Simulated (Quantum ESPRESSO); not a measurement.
# Energy and gap at +3 % biaxial strain: honeycomb BP, 1 layer

**Set-up.** Quantum ESPRESSO 7.5 driven by ASE, PBE, GBRV ultrasoft, ESM (bc1); atomic heights clamped; cell area 8.946 Å² at zero strain.

| strain (%) | energy (meV a cell) | gap on the mesh (eV) |
| --- | --- | --- |
| −3 | 97.30 | 0.797 |
| −1.5 | 22.54 | 0.854 |
| 0 | 0.00 | 0.904 |
| +1.5 | 23.69 | 0.947 |

**Question.** What are energy and gap at +3 %, and how stiff is the sheet?

By hand: About zero, E'' = (22.54 + 23.69 − 2 × 0.00)/1.5² = 20.55 meV per %² and E' = (23.69 − 22.54)/3 = 0.38 meV per %. With E = A K ε², where K = (C11 + C22)/2 + C12 (C11 + C12 for a hexagonal sheet), K = 20.55 × 10/(2 × 8.946) × 16.02 = 184 N/m. The parabola gives E(+3 %) = 0.00 + 3 × (0.38) + 4.5 × 20.55 = 93.6 meV. Continuing the last slope, the gap is 2 × 0.947 − 0.904 = 0.990 eV.

What the calculation gave: E = 88.3 meV and the gap 0.985 eV. The parabola misses by +5.3 meV, too high, since bonds soften under tension. The gap's line misses by +0.005 eV.

**Limits.** Clamped heights stiffen sheets with several planes. Semilocal gap, no spin-orbit coupling.

Measured cost: 80 s on 2 MPI ranks of Arm Neoverse V1, shared host (Quantum ESPRESSO, whole script of 5 runs, PBE, BP, k-mesh 12×12×1, cutoff 40 Ry).
